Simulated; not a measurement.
# TiTe2 monolayer (1T): energy less the reference against strain, fitted and tested on a withheld row

System: TiTe2 monolayer (1T), 1 Ti and 2 Te in the cell. From the study “TiTe2 monolayer (1T) under uniaxial strain along a, the zigzag direction, with the width clamped”.

Method: DFT PBE, scalar-relativistic, plane waves, PAW; PAW set soft_1. Settings shared by all rows: cutoff 420 eV. The width is clamped, so the contraction across the strain that a free sheet shows is left out. Spin-orbit coupling is left out, which can matter for the heavy elements here. The starting cell was built on a prototype and not taken from a measurement. Only the zone centre was solved, so an instability at another wavevector cannot show here.

Energies are extrapolated to zero smearing, and E0 is that at rest; the cell is clamped and the atoms are relaxed; all runs use 12×12×1 k points and Methfessel-Paxton smearing of 0.2 eV.

Computed values, one withheld:

| strain (%) | energy less the reference (meV/atom) |
| --- | --- |
| -3 | 5.11 |
| -2 | 2.27 |
| -1 | 0.58 |
| 0 | 0.00 |
| 1 | ? |
| 2 | 2.25 |
| 3 | 4.99 |
| 4 | 8.73 |
| 5 | 13.40 |

Fit the rows given and predict the energy less the reference at strain = 1 %.

**Law.** Counted from rest, the energy starts with the square of the strain, and a cubic term holds the first anharmonic part. In symbols, E = c2 x² + c3 x³, x in %, with energy less the reference in meV/atom.

**Fit.** Least squares on 7 rows gives c2 = 0.5593 and c3 = -0.0042344.

| strain (%) | computed | fit | computed − fit |
| --- | --- | --- | --- |
| -3 | 5.11 | 5.148 | -0.038 |
| -2 | 2.27 | 2.271 | -0.001 |
| -1 | 0.58 | 0.564 | 0.016 |
| 2 | 2.25 | 2.203 | 0.047 |
| 3 | 4.99 | 4.919 | 0.071 |
| 4 | 8.73 | 8.678 | 0.052 |
| 5 | 13.40 | 13.453 | -0.053 |

The cubic term is negative, so stretching costs less than compression of the same size.

**Prediction.** At strain = 1 % the law predicts 0.555 meV/atom. The computed value is 0.56 meV/atom, within one unit of its last digit of the prediction. The row lies between fitted rows, so this is an interpolation. The miss is of the size of the rounding of the printed values.

Measured cost of this study's runs, whether or not they are used above (PBE, TiTe2, 3 atoms, cutoff 420 eV), all on 8 threads of AMD EPYC 9B45 (Zen 5), shared host:

| run | k-mesh | runs | wall time |
| --- | --- | --- | --- |
| cell relaxation | 6×6×1 | 1 | 3.7 s |
| cell relaxation | 12×12×1 | 2 | 3.7 to 5.8 s each |
| DFPT phonons | 12×12×1 | 9 | 21 to 29 s each |
| relaxation of atoms | 12×12×1 | 8 | 5.3 to 7.1 s each |

[Hosts, paths, dates, database ids (printed as entryN), source tags and the programs' standing remarks are cut or masked in the printed files.]
